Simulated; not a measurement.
armchair graphene nanoribbon (N = 16, H edges): electronic bands.

Level of theory: DFT PBE, plane waves, PAW; relaxation at a fixed period. Settings: stretch 0.96, cutoff 420 eV, 1×1×15 k-mesh, Fermi-Dirac occupations, smearing width 0.05 eV, PAW set soft 2. Values taken over the cell's volume include its vacuum. The program's warnings: stress SCF threshold loose.

The electronic bands at the labelled points (eV, zero at the Fermi level; v1 is the highest filled band, c1 the lowest empty one):

```csv
point,v4,v3,v2,v1,c1,c2,c3,c4
Γ,-1.44,-0.93,-0.62,-0.27,0.27,0.56,0.94,1.39
halfway,-2.53,-2.39,-2.01,-2.01,1.50,1.66,1.95,2.28
Z,-3.15,-3.15,-2.72,-2.72,1.75,1.75,2.34,2.34
```

Q: What does this show?

The 132 valence electrons fill 66 bands exactly, which allows a gap. The path shows a direct gap of 0.53 eV (valence top at Γ, conduction bottom at Γ).

Cost of the run (relaxation of atoms and bands, PBE, HC8, 36 atoms, k-mesh 1×1×15, cutoff 420 eV): 2.2 min of wall time on 4 threads of Arm Neoverse V1, shared host.

[Logs are printed without paths, hosts, clocks, repeated set-up lines and the standing remarks that a program may print on its own settings, such as how far it seeks lower states.]

[Hosts, paths, dates, database ids (printed as entryN), source tags and the programs' standing remarks are cut or masked in the printed files.]
